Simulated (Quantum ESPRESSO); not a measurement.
# CaO: band edges, effective masses and transport, part 5 of 6

Aim: where do the bands of CaO have their extrema, how heavy are electrons and holes, and what Seebeck coefficient follows?

Quantum ESPRESSO 7.5; DFT PBEsol, scalar-relativistic, plane waves, GBRV ultrasoft pseudopotentials.

So far, gap on the ground-state mesh (eV): step 2 (a first look on a coarse mesh) 3.56; step 3 (relaxing the structure) 3.55. The relaxed cell has a = 4.767 Å (conventional setting).

## 7. Curvature at the band edges

The curvature is taken from levels at small steps around each extremum, in 13 directions and at two step lengths.

Contents of bands.in:

```
&CONTROL
  verbosity = 'high'
  calculation = 'bands'
  prefix      = 'x'
  outdir      = './tmp'
  pseudo_dir  = './pseudo'
/
&SYSTEM
  nbnd = 16
  ibrav       = 0
  nat         = 2
  ntyp        = 2
  ecutwfc     = 45.0
  ecutrho     = 270.0
  occupations = 'fixed'
/
&ELECTRONS
  diago_full_acc = .true.
  diago_thr_init = 1.0d-9
  conv_thr         = 1.0d-12
  mixing_beta      = 0.7
  electron_maxstep = 100
/
ATOMIC_SPECIES
 Ca     40.0780  Ca.upf
 O      15.9990  O.upf
CELL_PARAMETERS angstrom
     0.000000000    2.383642277    2.383642277
     2.383642277    0.000000000    2.383642277
     2.383642277    2.383642277    0.000000000
ATOMIC_POSITIONS crystal
 Ca     0.000000000   0.000000000   0.000000000
 O      0.500000000   0.500000000   0.500000000
K_POINTS crystal
 159
   0.000000000 -0.500000000 -0.500000000 1
   0.000000000 -0.484825262 -0.484825262 1
   0.015174738 -0.500000000 -0.484825262 1
   0.015174738 -0.484825262 -0.500000000 1
   0.010730160 -0.489269840 -0.478539680 1
  -0.010730160 -0.489269840 -0.500000000 1
   0.010730160 -0.478539680 -0.489269840 1
  -0.010730160 -0.500000000 -0.489269840 1
      [... 151 more points cut here ...]
```

Command:

```bash
> OMP_NUM_THREADS=1 mpirun -n 4 pw.x -nk 4 -in bands.in > bands.out
```

Output:

```text
[banner, memory and clock lines left out]
Program PWSCF v.7.5

     Atomic positions and unit cell read from directory:
     ./tmp/x.save/

     Message from routine setup:
     using ibrav=0 with symmetry is DISCOURAGED, use correct ibrav instead

     G-vector sticks info

     bravais-lattice index     =            0
     lattice parameter (alat)  =       6.3702  a.u.
     unit-cell volume          =     182.7889 (a.u.)^3
     number of atoms/cell      =            2
     number of atomic types    =            2
     number of electrons       =        16.00
     number of Kohn-Sham states=           16
     kinetic-energy cutoff     =      45.0000  Ry
     charge density cutoff     =     270.0000  Ry
     Exchange-correlation= SLA  PW   PSX  PSC
                           (   1   4  10   8   0   0   0)

     celldm(1)=   6.370228  celldm(2)=   0.000000  celldm(3)=   0.000000
     celldm(4)=   0.000000  celldm(5)=   0.000000  celldm(6)=   0.000000

     crystal axes: (cart. coord. in units of alat)
               a(1) = (   0.000000   0.707107   0.707107 )
               a(2) = (   0.707107   0.000000   0.707107 )
               a(3) = (   0.707107   0.707107   0.000000 )

     reciprocal axes: (cart. coord. in units 2 pi/alat)
               b(1) = ( -0.707107  0.707107  0.707107 )
               b(2) = (  0.707107 -0.707107  0.707107 )
               b(3) = (  0.707107  0.707107 -0.707107 )

     PseudoPot. # 1 for Ca read from file:
     ./pseudo/Ca.upf
     Pseudo is Ultrasoft + core correction, Zval = 10.0
     Using radial grid of  845 points,  6 beta functions with:
                l(1) =   0
                l(2) =   0
                l(3) =   1
                l(4) =   1
                l(5) =   2
                l(6) =   2
     Q(r) pseudized with  8 coefficients,  rinner =    1.500   1.500   1.500
                                                       1.500   1.500

     PseudoPot. # 2 for O  read from file:
     ./pseudo/O.upf
     Pseudo is Ultrasoft + core correction, Zval =  6.0
     Using radial grid of  737 points,  5 beta functions with:
                l(1) =   0
                l(2) =   0
                l(3) =   1
                l(4) =   1
                l(5) =   2
     Q(r) pseudized with  8 coefficients,  rinner =    0.900   0.900   0.900
                                                       0.900   0.900

     atomic species   valence    mass     pseudopotential
     Ca               10.00    40.07800     Ca( 1.00)
     O                 6.00    15.99900     O ( 1.00)

     48 Sym. Ops., with inversion, found

   Cartesian axes

     site n.     atom                  positions (alat units)
         1        Ca     tau(   1) = (   0.0000000   0.0000000   0.0000000  )
         2        O      tau(   2) = (   0.7071068   0.7071068   0.7071068  )

   Crystallographic axes

     site n.     atom                  positions (cryst. coord.)
         1        Ca     tau(   1) = (  0.0000000  0.0000000  0.0000000  )
         2        O      tau(   2) = (  0.5000000  0.5000000  0.5000000  )

     number of k points=   159
                       cart. coord. in units 2pi/alat
        k(    1) = (  -0.7071068   0.0000000   0.0000000), wk =   0.0125786
        k(    2) = (  -0.6856465   0.0000000  -0.0000000), wk =   0.0125786
        k(    3) = (  -0.7071068   0.0214603  -0.0000000), wk =   0.0125786
        k(    4) = (  -0.7071068   0.0000000   0.0214603), wk =   0.0125786
        k(    5) = (  -0.6919320   0.0151747  -0.0000000), wk =   0.0125786
        k(    6) = (  -0.6919320  -0.0151747   0.0000000), wk =   0.0125786
        [...]

                       cryst. coord.
        k(    1) = (   0.0000000  -0.5000000  -0.5000000), wk =   0.0125786
        k(    2) = (   0.0000000  -0.4848253  -0.4848253), wk =   0.0125786
        k(    3) = (   0.0151747  -0.5000000  -0.4848253), wk =   0.0125786
        k(    4) = (   0.0151747  -0.4848253  -0.5000000), wk =   0.0125786
        k(    5) = (   0.0107302  -0.4892698  -0.4785397), wk =   0.0125786
        k(    6) = (  -0.0107302  -0.4892698  -0.5000000), wk =   0.0125786
        [...]

     Dense  grid:    13731 G-vectors     FFT dimensions: (  36,  36,  36)

     Smooth grid:     7391 G-vectors     FFT dimensions: (  27,  27,  27)

     Dynamical RAM for                 wfc:       0.23 MB

     Dynamical RAM for     wfc (w. buffer):       0.23 MB

     Dynamical RAM for           str. fact:       0.42 MB

     Dynamical RAM for           local pot:       0.00 MB

     Dynamical RAM for          nlocal pot:       0.44 MB

     Dynamical RAM for                qrad:       2.64 MB

     Dynamical RAM for          rho,v,vnew:       1.70 MB

     Dynamical RAM for           G-vectors:       0.84 MB

     Dynamical RAM for          h,s,v(r/c):       0.05 MB

     Dynamical RAM for          <psi|beta>:       0.01 MB

     Dynamical RAM for                 psi:       0.46 MB

     Dynamical RAM for                hpsi:       0.46 MB

     Dynamical RAM for                spsi:       0.46 MB

     Dynamical RAM for      wfcinit/wfcrot:       0.46 MB

     Dynamical RAM for           addusdens:       9.95 MB

     Check: negative core charge=   -0.000003

     The potential is recalculated from file :
     ./tmp/x.save/charge-density

     Starting wfcs are   14 randomized atomic wfcs +    2 random wfcs

     Band Structure Calculation
     Davidson diagonalization with overlap

     Computing kpt #:     1  of    40 on this pool

     Computing kpt #:     2  of    40 on this pool

     Computing kpt #:     3  of    40 on this pool

     Computing kpt #:     4  of    40 on this pool

     Computing kpt #:     5  of    40 on this pool

     Computing kpt #:     6  of    40 on this pool

     Computing kpt #:     7  of    40 on this pool

     Computing kpt #:     8  of    40 on this pool

     Computing kpt #:     9  of    40 on this pool

     Computing kpt #:    10  of    40 on this pool

     Computing kpt #:    11  of    40 on this pool

     Computing kpt #:    12  of    40 on this pool

     Computing kpt #:    13  of    40 on this pool

     Computing kpt #:    14  of    40 on this pool

     Computing kpt #:    15  of    40 on this pool

     Computing kpt #:    16  of    40 on this pool

[...]
Computing kpt #:    33  of    40 on this pool

     Computing kpt #:    34  of    40 on this pool

     Computing kpt #:    35  of    40 on this pool

     Computing kpt #:    36  of    40 on this pool

     Computing kpt #:    37  of    40 on this pool

     Computing kpt #:    38  of    40 on this pool

     Computing kpt #:    39  of    40 on this pool

     Computing kpt #:    40  of    40 on this pool

     ethr =  1.00E-09,  avg # of iterations = 25.4

     End of band structure calculation

          k =-0.7071 0.0000 0.0000 (   934 PWs)   bands (ev):

   -29.2357 -10.8881 -10.4674 -10.4674  -7.2974   6.5927   7.5292   7.5292
    11.4514  16.1542  16.9850  17.6754  17.6754  19.2311  21.5999  26.0516

          k =-0.6856 0.0000-0.0000 (   934 PWs)   bands (ev):

   -29.2360 -10.8887 -10.4668 -10.4668  -7.2939   6.5867   7.5291   7.5291
    11.4558  16.1488  16.9818  17.6697  17.6697  19.2173  21.6353  26.0532

          k =-0.7071 0.0215-0.0000 (   934 PWs)   bands (ev):

   -29.2357 -10.8871 -10.4698 -10.4683  -7.2931   6.5932   7.5195   7.5234
    11.4659  16.1606  16.9934  17.6427  17.6754  19.2614  21.6007  25.9802

          k =-0.7071 0.0000 0.0215 (   934 PWs)   bands (ev):

   -29.2357 -10.8871 -10.4698 -10.4683  -7.2931   6.5932   7.5195   7.5234
    11.4659  16.1606  16.9934  17.6427  17.6754  19.2614  21.6007  25.9802

     [... levels at further points cut ...]
          k =-0.6823-0.0248-0.0248 (   938 PWs)   bands (ev):

   -29.2361 -10.8866 -10.4770 -10.4651  -7.2814   6.5861   7.4995   7.5177
    11.4957  16.1643  17.0027  17.5947  17.6574  19.2900  21.6491  25.8699

     XML data file, pseudopotentials, collected wavefunctions
```

Run time: 4.8 s. Hardware: 4 MPI ranks of Arm Neoverse V2, shared host; peak memory 0.09 GiB; 19 s of CPU time.

Numbers from this step:

| Property | Result |
| --- | --- |
| gap | 3.55 eV |
| least direct gap at the extrema | 3.922 eV |

Principal masses from central differences at 0.008 and 0.03 1/Å; none where several bands meet, where no mass tensor could be fitted or where the gap at the point is too small for a parabola; 0.04 and 0.08 1/Å away from Γ, extrapolated to zero step, since the plane-wave count jumps with k. Band extrema:

```csv
band,point,k1,k2,k3,valleys in the zone,degeneracy,E - E_VBM (eV),direct gap there (eV),m1 (m_e),m2 (m_e),m3 (m_e),DOS mass of one valley (m_e),conductivity mass (m_e),non-parabolicity (1/eV)
conduction,X,0,-0.5,-0.5,3,1,3.55,3.922,0.42,0.42,1.39,0.625,0.547,-
valence,Γ,0,0,0,1,3,0,4.797,-,-,-,-,-,-
valence,X,0,-0.5,-0.5,3,2,-0.3722,3.922,-,-,-,-,-,-
```

Cartesian directions of the cell. Directional masses, by row:

```csv
band,point,branch from the edge,offset from the edge (eV),m along 100 (m_e),m along 010 (m_e),m along 001 (m_e),m along 110 (m_e),m along 101 (m_e),m along 011 (m_e),m along 111 (m_e)
conduction,X,1,0,1.39,0.42,0.42,0.645,0.645,0.42,0.547
valence,Γ,1,0,2.78,2.78,2.78,2.78,2.78,2.78,1.28
valence,Γ,2,0,2.78,2.78,2.78,1.01,1.01,1.01,1.28
valence,Γ,3,0,0.339,0.339,0.339,0.432,0.432,0.432,0.475
valence,X,1,0,-,1.05,1.05,2.08,2.08,1.43,2.12
valence,X,2,0,-,0.628,0.628,1.24,1.24,0.544,0.811
```

Band alignment, in eV, zero at the valence-band maximum:

```
              energy (eV)
conduction X         3.55
   valence Γ         0.00
   valence Γ         0.00
   valence Γ         0.00
   valence X        -0.37
   valence X        -0.37
```

The refined gap is 3.550 eV, within a few meV of the value on the ground-state mesh. The valence top is threefold here, which spin–orbit coupling would split.

(Part 5 of 6 ends here.)

[Launcher and loader lines and one remark on files are left out of these logs.]

[Logs are printed without paths, hosts, clocks, repeated set-up lines and the standing remarks that a program may print on its own settings, such as how far it seeks lower states.]

[Hosts, paths, dates, database ids (printed as entryN), source tags and the programs' standing remarks are cut or masked in the printed files.]
